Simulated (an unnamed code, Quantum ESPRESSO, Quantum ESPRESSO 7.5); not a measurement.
**1T-SiS2, 1 layer in an electric field**

How does 1T-SiS2, 1 layer respond to a gate-like field without added charge?

Main program and level: Quantum ESPRESSO 7.5; plane-wave DFT, PBEsol, GBRV ultrasoft pseudopotentials (geometry and cross-check by the unnamed code with PAW datasets; geometry under PBE).

This is a report of a sequence of runs, with most program output left out.

**1. Starting point**

The cell holds 3 atoms: 2 S and 1 Si. Its edges and angles: a = 3.300 Å, b = 3.300 Å, c = 18.789 Å, α = 90.0°, β = 90.0°, γ = 120.0°. It derives from SiS2. Vacuum lies along c.

This sheet is a model structure: its symmetry is held, and its stability is not tested here.

**2. Relaxation with the unnamed code**

The geometry comes first, from a plane-wave PAW code, so that the later runs on this slab share one structure.

Input file input.yaml:

```yaml
crystal:
  lattice:
    - [3.3, 0.0, 0.0]
    - [-1.65, 2.8578838325, 0.0]
    - [0.0, 0.0, 18.788854382]
  atoms:
    - { symbol: S, position: [0.6666666667, 0.3333333333, 0.4523958634] }
    - { symbol: Si, position: [0.0, 0.0, 0.5] }
    - { symbol: S, position: [0.3333333333, 0.6666666667, 0.5476041366] }
kpoints:
  mp_grid: { grid: [12, 12, 1] }
hamiltonian:
  xc: pbe
scf:
  occupations: { method: fermi_dirac, width: 0.05 }
  convergence: { dr2_threshold: 1.0e-08 }
efield:
  axis: 3
  dipole_correction: true
  ramp_position: 0.97
  ramp_width: 0.04
relax:
  f_tol: 0.01
  cell: { fix: [c, alpha, beta] }
output:
  write_potential: true
  write_density: true
  volumetric_format: npy
```

Run with:

```bash
$ dft run input.yaml --threads 2 --pin off --max-ram 4096MiB --backend cpu --events-out ev --progress --plain --runs-dir out
```

Elapsed: 13 s, on 2 threads of AMD EPYC 7R43, shared host; peak memory 0.44 GiB; 24 s of CPU time.

The steps of the relaxation:

| step | energy less that of the first step (eV) | largest force component (eV/Å) |
| --- | --- | --- |
| 1 | 0.0000 | 6.4364 |
| 2 | -2.1369 | 3.3731 |
| 3 | -2.8913 | 0.5378 |
| 4 | -2.8887 | 0.5526 |
| 5 | -2.9097 | 0.0006 |
| 6* | -2.9097 | 0.0006 |

Relaxation steps marked * repeat the geometry before them on a plane-wave basis chosen anew for their cell, so energy and pressure can jump there. Relaxation step 4 was tried and not accepted.

Forces are held to the 6 operations that the run works with; a distortion that breaks them can't arise in this run.

The atoms that moved most (Å):

| atom | dx | dy | dz | length |
| --- | --- | --- | --- | --- |
| S3 | 0.000 | 0.000 | 0.429 | 0.429 |
| S1 | 0.000 | 0.000 | -0.429 | 0.429 |

The relaxed structure:

```xyz
3
Lattice="3.3000 0.0000 0.0000 -1.6500 2.8579 0.0000 0.0000 0.0000 18.7889" Properties=species:S:1:pos:R:3
S     1.6500    0.9526    8.0706
Si    0.0000    0.0000    9.3944
S     0.0000    1.9052   10.7183
```

This step gave:

* free energy: -2441.5976 eV
* Fermi energy: -1.891 eV
* gap by band count: 1.407 eV
* symmetry operations: 6
* dipole along the normal: 6.55e-6 e·Å
* vacuum level at the upper face over a Fermi level inside the gap: 5.756 eV
* vacuum level at the lower face over a Fermi level inside the gap: 5.757 eV

**3. Ground state: no field**

The zero-field run is the reference. tefield and dipfield are on already, so that all runs share k-points and boundary.

Level of this step: plane-wave DFT, PBEsol, GBRV ultrasoft pseudopotentials (Quantum ESPRESSO 7.5).

Input file f0.in:

```
&control
  prefix = 'f0'
  outdir = './out'
  pseudo_dir = './pseudo'
  calculation = 'scf'
  tprnfor = .true.
  tefield = .true.
  dipfield = .true.
/
&system
  ibrav = 0
  nat = 3
  ntyp = 2
  ecutwfc = 40
  ecutrho = 200
  occupations = 'smearing'
  smearing = 'fd'
  degauss = 0.004
  edir = 3
  emaxpos = 0.97
  eopreg = 0.04
  eamp = 0.0
/
&electrons
  conv_thr = 1e-09
  mixing_beta = 0.4
  electron_maxstep = 120
  mixing_mode = 'plain'
/
ATOMIC_SPECIES
  S   32.0600  s_pbesol_v1.4.uspp.F.UPF
  Si  28.0850  si_pbesol_v1.uspp.F.UPF
CELL_PARAMETERS angstrom
  3.29997750941526 0.00000000000000 0.00000000000000
  -1.64998875470763 2.85786435507092 -0.00000000000000
  0.00000000000000 -0.00000000000000 18.78885438200000
ATOMIC_POSITIONS crystal
  S   0.666666666667 0.333333333333 0.429540615347
  Si  -0.000000000000 0.000000000000 0.499999970575
  S   0.333333333333 0.666666666667 0.570459414078
K_POINTS automatic
  12 12 1 0 0 0
```

Run with:

```bash
$ OMP_NUM_THREADS=1 mpirun -n 2 pw.x -nk 2 -in f0.in > f0.out
```

Numbers from this step:

| Property | Result |
| --- | --- |
| free energy | -785.3427 eV |
| Fermi energy | -1.946 eV |
| dipole along the normal | 0 e·Å |
| valence top, on the run's zero | -2.637 eV |
| conduction bottom, on the run's zero | -1.311 eV |
| gap by band count | 1.325 eV |

The run needed 12 iterations to bring the estimated error under 1e-09 Ry; the largest force on any atom, held or free, is 0.17 eV/Å.

**4. Electrostatic potential**

The vacuum level is read from the electrostatic potential (plot_num = 11), averaged over planes.

Input file f0.pot.in:

```
&inputpp
  prefix = 'f0'
  outdir = './out'
  filplot = 'f0.pot.dat'
  plot_num = 11
/
```

Run with:

```bash
$ OMP_NUM_THREADS=1 mpirun -n 2 pp.x -in f0.pot.in > f0.pot.out
```

Read from the output:

* slope of the potential above: 2.17e-5 eV/Å
* upper vacuum line continued to the top atoms, over the valence top: 6.497 eV
* slope of the potential below: -1.51e-5 eV/Å
* lower vacuum line continued to the bottom atoms, over the valence top: 6.497 eV
* vacuum level at the upper face over the valence top of the mesh: 6.497 eV
* vacuum level at the lower face over the valence top of the mesh: 6.497 eV

The vacuum is flat to 0.1 meV/Å, so its level is well defined. Inside the slab the curve depends on the local part of the pseudopotentials; only the vacuum level has a meaning of its own.

**5. Bands along a path: no field**

The density is frozen and the levels are solved along a path.

f0.bands.in, as its differences from the input of step 3:

```diff
@@ -1,7 +1,6 @@
 &control
-  prefix = 'f0'
+  prefix = 'f0.bands'
   outdir = './out'
   pseudo_dir = './pseudo'
-  calculation = 'scf'
-  tprnfor = .true.
+  calculation = 'bands'
   tefield = .true.
@@ -22,8 +21,9 @@
   eamp = 0.0
+  nbnd = 14
 /
 &electrons
-  conv_thr = 1e-09
+  conv_thr = 1e-07
   mixing_beta = 0.4
   electron_maxstep = 120
-  mixing_mode = 'plain'
+  mixing_mode = 'local-TF'
 /
@@ -40,3 +40,7 @@
   S   0.333333333333 0.666666666667 0.570459414078
-K_POINTS automatic
-  12 12 1 0 0 0
+K_POINTS crystal_b
+4
+  0.0000000000 0.0000000000 0.0000000000 14
+  0.5000000000 0.0000000000 0.0000000000 14
+  0.3333333333 0.3333333333 0.0000000000 14
+  0.0000000000 0.0000000000 0.0000000000 1
```

Run with:

```bash
$ cp -r out/f0.save out/f0.bands.save
$ cp out/f0.xml out/f0.bands.xml
$ OMP_NUM_THREADS=1 mpirun -n 2 pw.x -nk 2 -in f0.bands.in > f0.bands.out
```

Numbers from this step:

| Quantity | Value |
| --- | --- |
| valence top, on the run's zero | -2.623 eV |
| gap by band count | 1.311 eV |

Band numbers count within the set of bands kept for display. The electronic bands at the labelled points (eV, zero at the highest filled level of the SCF mesh; v1 is the highest filled band, c1 the lowest empty one):

```
  point     v4     v3     v2     v1    c1    c2    c3    c4
      Γ  -0.43  -0.43  -0.37  -0.37  3.80  4.44  5.16  5.16
halfway  -2.48  -2.17  -0.85  -0.16  2.79  5.49  6.13  6.51
      M  -2.96  -2.52  -1.03  -0.59  1.33  5.05  5.29  6.52
halfway  -4.26  -3.01  -1.24  -0.84  2.70  5.87  6.46  6.49
      K  -4.83  -4.33  -1.03  -1.03  3.12  6.50  6.50  7.82
halfway  -3.74  -1.70  -1.39  -0.51  3.63  5.54  6.35  6.87
      Γ  -0.43  -0.43  -0.37  -0.37  3.80  4.44  5.16  5.16
```

Along this path the valence top lies between Γ and M and the conduction bottom at M.

**6. Self-consistent run: field 0.1 V/Å**

eamp is the field in Hartree atomic units (1 a.u. = 51.42 V/Å). With dipfield on, it is the field in the vacuum beside an isolated sheet. The run starts from the density of the one before.

f1.in, as its differences from the input of step 3:

```diff
@@ -1,3 +1,3 @@
 &control
-  prefix = 'f0'
+  prefix = 'f1'
   outdir = './out'
@@ -21,3 +21,3 @@
   eopreg = 0.04
-  eamp = 0.0
+  eamp = 0.00194469
 /
@@ -28,2 +28,3 @@
   mixing_mode = 'plain'
+  startingpot = 'file'
 /
```

Run with:

```bash
$ cp -r out/f0.save out/f1.save
$ OMP_NUM_THREADS=1 mpirun -n 2 pw.x -nk 2 -in f1.in > f1.out
```

Numbers from this step:

```
free energy                          : -785.3439 eV
Fermi energy                         : -1.932 eV
dipole along the normal              : 0.02392 e·Å
conduction bottom, on the run's zero : -1.297 eV
gap by band count                    : 1.325 eV
```

The dipole goes from -0.0000 to 0.0239 e Å, 0.2392 e Å per V/Å.

**7. Electrostatic potential**

Input file f1.pot.in:

```
&inputpp
  prefix = 'f1'
  outdir = './out'
  filplot = 'f1.pot.dat'
  plot_num = 11
/
```

Run with:

```bash
$ OMP_NUM_THREADS=1 mpirun -n 2 pp.x -in f1.pot.in > f1.pot.out
```

Read from the output:

```
slope of the potential above                                          : 0.1000 eV/Å
upper vacuum line continued to the top atoms, over the valence top    : 6.400 eV
slope of the potential below                                          : 0.09998 eV/Å
lower vacuum line continued to the bottom atoms, over the valence top : 6.594 eV
```

The slope in the vacuum is 0.100 eV/Å for an applied 0.10 V/Å, as it should be.

**8. SCF with pw.x: field 0.2 V/Å**

f2.in, as its differences from the input of step 6:

```diff
@@ -1,3 +1,3 @@
 &control
-  prefix = 'f1'
+  prefix = 'f2'
   outdir = './out'
@@ -21,3 +21,3 @@
   eopreg = 0.04
-  eamp = 0.00194469
+  eamp = 0.00388938
 /
```

Run with:

```bash
$ cp -r out/f0.save out/f2.save
$ OMP_NUM_THREADS=1 mpirun -n 2 pw.x -nk 2 -in f2.in > f2.out
```

Numbers from this step:

| Item | Value |
| --- | --- |
| free energy | -785.3475 eV |
| Fermi energy | -1.919 eV |
| dipole along the normal | 0.04784 e·Å |
| valence top, on the run's zero | -2.610 eV |
| conduction bottom, on the run's zero | -1.285 eV |

The dipole goes from -0.0000 to 0.0478 e Å, 0.2392 e Å per V/Å.

**9. Potential by pp.x**

Input file f2.pot.in:

```
&inputpp
  prefix = 'f2'
  outdir = './out'
  filplot = 'f2.pot.dat'
  plot_num = 11
/
```

Run with:

```bash
$ OMP_NUM_THREADS=1 mpirun -n 2 pp.x -in f2.pot.in > f2.pot.out
```

Numbers from this step:

```
slope of the potential above                                          : 0.2000 eV/Å
upper vacuum line continued to the top atoms, over the valence top    : 6.305 eV
slope of the potential below                                          : 0.2000 eV/Å
lower vacuum line continued to the bottom atoms, over the valence top : 6.693 eV
```

The slope in the vacuum is 0.200 eV/Å for an applied 0.20 V/Å, as it should be.

**10. Bands along a path: field 0.2 V/Å**

f2.bands.in, as its differences from the input of step 5:

```diff
@@ -1,3 +1,3 @@
 &control
-  prefix = 'f0.bands'
+  prefix = 'f2.bands'
   outdir = './out'
@@ -20,3 +20,3 @@
   eopreg = 0.04
-  eamp = 0.0
+  eamp = 0.00388938
   nbnd = 14
```

Run with:

```bash
$ cp -r out/f2.save out/f2.bands.save
$ cp out/f2.xml out/f2.bands.xml
$ OMP_NUM_THREADS=1 mpirun -n 2 pw.x -nk 2 -in f2.bands.in > f2.bands.out
```

Read from the output:

| Item | Value |
| --- | --- |
| valence top, on the run's zero | -2.595 eV |
| conduction bottom, on the run's zero | -1.284 eV |
| gap by band count | 1.311 eV |

Band numbers count within the set of bands kept for display. The electronic bands at the labelled points (eV, zero at the highest filled level of the SCF mesh; v1 is the highest filled band, c1 the lowest empty one):

```csv
point,v4,v3,v2,v1,c1,c2,c3,c4
Γ,-0.44,-0.44,-0.36,-0.36,3.79,4.44,5.16,5.16
halfway,-2.48,-2.17,-0.85,-0.16,2.79,5.48,6.10,6.51
M,-2.96,-2.52,-1.03,-0.59,1.33,5.05,5.29,6.52
halfway,-4.26,-3.01,-1.24,-0.84,2.70,5.87,6.45,6.49
K,-4.82,-4.33,-1.05,-1.02,3.12,6.48,6.52,7.82
halfway,-3.74,-1.70,-1.39,-0.51,3.63,5.54,6.31,6.80
Γ,-0.44,-0.44,-0.36,-0.36,3.79,4.44,5.16,5.16
```

Upper empty bands that drop with the field can be states of the vacuum, held by the sawtooth; they depend on the cell's width.

Along this path the valence top lies between Γ and M and the conduction bottom at M.

**11. Ground state: field -0.2 V/Å**

f3.in, as its differences from the input of step 8:

```diff
@@ -1,3 +1,3 @@
 &control
-  prefix = 'f2'
+  prefix = 'f3'
   outdir = './out'
@@ -21,3 +21,3 @@
   eopreg = 0.04
-  eamp = 0.00388938
+  eamp = -0.00388938
 /
```

Run with:

```bash
$ cp -r out/f0.save out/f3.save
$ OMP_NUM_THREADS=1 mpirun -n 2 pw.x -nk 2 -in f3.in > f3.out
```

Numbers from this step:

- Fermi energy: -1.976 eV
- dipole along the normal: -0.04776 e·Å
- valence top, on the run's zero: -2.666 eV
- conduction bottom, on the run's zero: -1.341 eV
- gap by band count: 1.325 eV

The dipole goes from -0.0000 to -0.0478 e Å, 0.2388 e Å per V/Å.

**12. Electrostatic potential**

Input file f3.pot.in:

```
&inputpp
  prefix = 'f3'
  outdir = './out'
  filplot = 'f3.pot.dat'
  plot_num = 11
/
```

Run with:

```bash
$ OMP_NUM_THREADS=1 mpirun -n 2 pp.x -in f3.pot.in > f3.pot.out
```

Read from the output:

| Property | Result |
| --- | --- |
| slope of the potential above | -0.2000 eV/Å |
| upper vacuum line continued to the top atoms, over the valence top | 6.692 eV |
| slope of the potential below | -0.2000 eV/Å |
| lower vacuum line continued to the bottom atoms, over the valence top | 6.305 eV |

The slope in the vacuum is -0.200 eV/Å for an applied -0.20 V/Å, as it should be.

Each curve counts from the valence top of its own run.

The potential energy (potential at 0 V/Å) oscillates, so the rows of the table below give means over windows of 1 Å about each position, cut where the curve ends. Its maxima inside the range that stand out by 2 % of the span (Å: eV): 8.7: -6.25, 10.1: -6.25. Its minima: 8.1: -12.1, 9.4: -10.8, 10.7: -12.1.

The runs together. Potential energy against z; means over each step:

```
z (Å)  potential at 0 V/Å (eV)  potential at 0.1 V/Å (eV)  potential at 0.2 V/Å (eV)  potential at -0.2 V/Å (eV)
    0                     6.50                       5.89                       5.28                        7.72
    1                     6.50                       5.89                       5.28                        7.72
    2                     6.50                       5.99                       5.48                        7.52
    3                     6.50                       6.09                       5.68                        7.32
    4                     6.50                       6.19                       5.88                        7.12
    5                     6.49                       6.28                       6.07                        6.92
    6                     6.39                       6.28                       6.16                        6.62
    7                     4.02                       3.98                       3.94                        4.10
    8                    -8.94                      -8.95                      -8.96                       -8.92
    9                    -8.44                      -8.44                      -8.45                       -8.43
   10                    -8.23                      -8.22                      -8.21                       -8.24
   11                    -6.79                      -6.78                      -6.77                       -6.82
   12                     5.21                       5.27                       5.32                        5.11
   13                     6.44                       6.58                       6.71                        6.18
   14                     6.49                       6.73                       6.96                        6.03
   15                     6.50                       6.83                       7.16                        5.84
   16                     6.50                       6.93                       7.36                        5.64
   17                     6.50                       7.03                       7.56                        5.44
   18                     6.50                       7.05                       7.61                        5.39
```

**13. Band structure: field -0.2 V/Å**

f3.bands.in, as its differences from the input of step 10:

```diff
@@ -1,3 +1,3 @@
 &control
-  prefix = 'f2.bands'
+  prefix = 'f3.bands'
   outdir = './out'
@@ -20,3 +20,3 @@
   eopreg = 0.04
-  eamp = 0.00388938
+  eamp = -0.00388938
   nbnd = 14
```

Run with:

```bash
$ cp -r out/f3.save out/f3.bands.save
$ cp out/f3.xml out/f3.bands.xml
$ OMP_NUM_THREADS=1 mpirun -n 2 pw.x -nk 2 -in f3.bands.in > f3.bands.out
```

This step gave:

```
valence top, on the run's zero : -2.652 eV
gap by band count              : 1.311 eV
```

Band numbers count within the set of bands kept for display. The electronic bands at the labelled points (eV, zero at the highest filled level of the SCF mesh; v1 is the highest filled band, c1 the lowest empty one):

```csv
point,v4,v3,v2,v1,c1,c2,c3,c4
Γ,-0.44,-0.44,-0.36,-0.36,3.79,4.44,5.16,5.16
halfway,-2.48,-2.17,-0.85,-0.16,2.79,5.48,6.10,6.51
M,-2.96,-2.52,-1.03,-0.59,1.33,5.05,5.29,6.52
halfway,-4.26,-3.01,-1.24,-0.84,2.70,5.87,6.45,6.49
K,-4.82,-4.33,-1.05,-1.02,3.12,6.48,6.52,7.82
halfway,-3.74,-1.70,-1.39,-0.51,3.63,5.54,6.31,6.81
Γ,-0.44,-0.44,-0.36,-0.36,3.79,4.44,5.16,5.16
```

Upper empty bands that drop with the field can be states of the vacuum, held by the sawtooth; they depend on the cell's width.

Along this path the valence top lies between Γ and M and the conduction bottom at M.

**14. Density by pp.x**

The density shows how far the electrons spill into the vacuum.

Input file f0.rho.in:

```
&inputpp
  prefix = 'f0'
  outdir = './out'
  filplot = 'f0.rho.dat'
  plot_num = 0
/
```

Run with:

```bash
$ OMP_NUM_THREADS=1 mpirun -n 2 pp.x -in f0.rho.in > f0.rho.out
```

Numbers from this step:

| Property | Result |
| --- | --- |
| electrons by integration | 16.00 e |

Mean over planes. Valence density, planar mean against z:

| z (Å) | valence density, planar mean (e/Å³) |
| --- | --- |
| 4.5 | 3.6e-5 |
| 5.0 | 1.7e-4 |
| 5.5 | 8.0e-4 |
| 6.0 | 0.00389 |
| 6.5 | 0.0196 |
| 7.0 | 0.0922 |
| 7.5 | 0.299 |
| 8.0 | 0.414 |
| 8.5 | 0.472 |
| 9.0 | 0.324 |
| 9.5 | 0.270 |
| 10.0 | 0.409 |
| 10.5 | 0.455 |
| 11.0 | 0.373 |
| 11.5 | 0.199 |
| 12.0 | 0.0485 |
| 12.5 | 0.00994 |
| 13.0 | 0.00200 |
| 13.5 | 4.1e-4 |
| 14.0 | 8.8e-5 |
| 14.5 | 1.9e-5 |

Valence density in the ca plane at fractional y = 0.000, with atoms of Si within 0.2 Å of it. It is the smooth field of the valence electrons, not physical close to the nuclei.

Values in units of 1e-1 e/Å³, 5 rows by 16 columns, each cell a mean:
```
0.0 0.0 0.0 0.0 0.0 0.1 0.9 2.9 3.2 1.3 0.1 0.0 0.0 0.0 0.0 0.0
0.0 0.0 0.0 0.0 0.0 0.2 2.2 3.7 3.4 2.8 0.3 0.0 0.0 0.0 0.0 0.0
0.0 0.0 0.0 0.0 0.0 0.2 3.0 3.7 3.1 3.7 0.4 0.0 0.0 0.0 0.0 0.0
0.0 0.0 0.0 0.0 0.0 0.1 1.6 3.6 3.6 2.2 0.2 0.0 0.0 0.0 0.0 0.0
0.0 0.0 0.0 0.0 0.0 0.1 0.7 2.8 4.3 1.1 0.1 0.0 0.0 0.0 0.0 0.0
```
Columns run along c (18.8 Å), rows up along a (3.3 Å). Atoms in or near the plane, at fractional coordinates: Si at (0.50, 0.00).

The density integrates to 16.000 electrons, as the 16 of the input ask.

**15. Density by pp.x**

Input file f2.rho.in:

```
&inputpp
  prefix = 'f2'
  outdir = './out'
  filplot = 'f2.rho.dat'
  plot_num = 0
/
```

Run with:

```bash
$ OMP_NUM_THREADS=1 mpirun -n 2 pp.x -in f2.rho.in > f2.rho.out
```

(Continued in part 2 of 2.)

[Logs are printed without paths, hosts, clocks, repeated set-up lines and the standing remarks that a program may print on its own settings, such as how far it seeks lower states.]

[Hosts, paths, dates, database ids (printed as entryN), source tags and the programs' standing remarks are cut or masked in the printed files.]

[Maps of the electrostatic potential energy from the unnamed code leave out the sawtooth potential of an applied field or a dipole correction, so their vacuum need not be flat; planar profiles and work functions include it.]
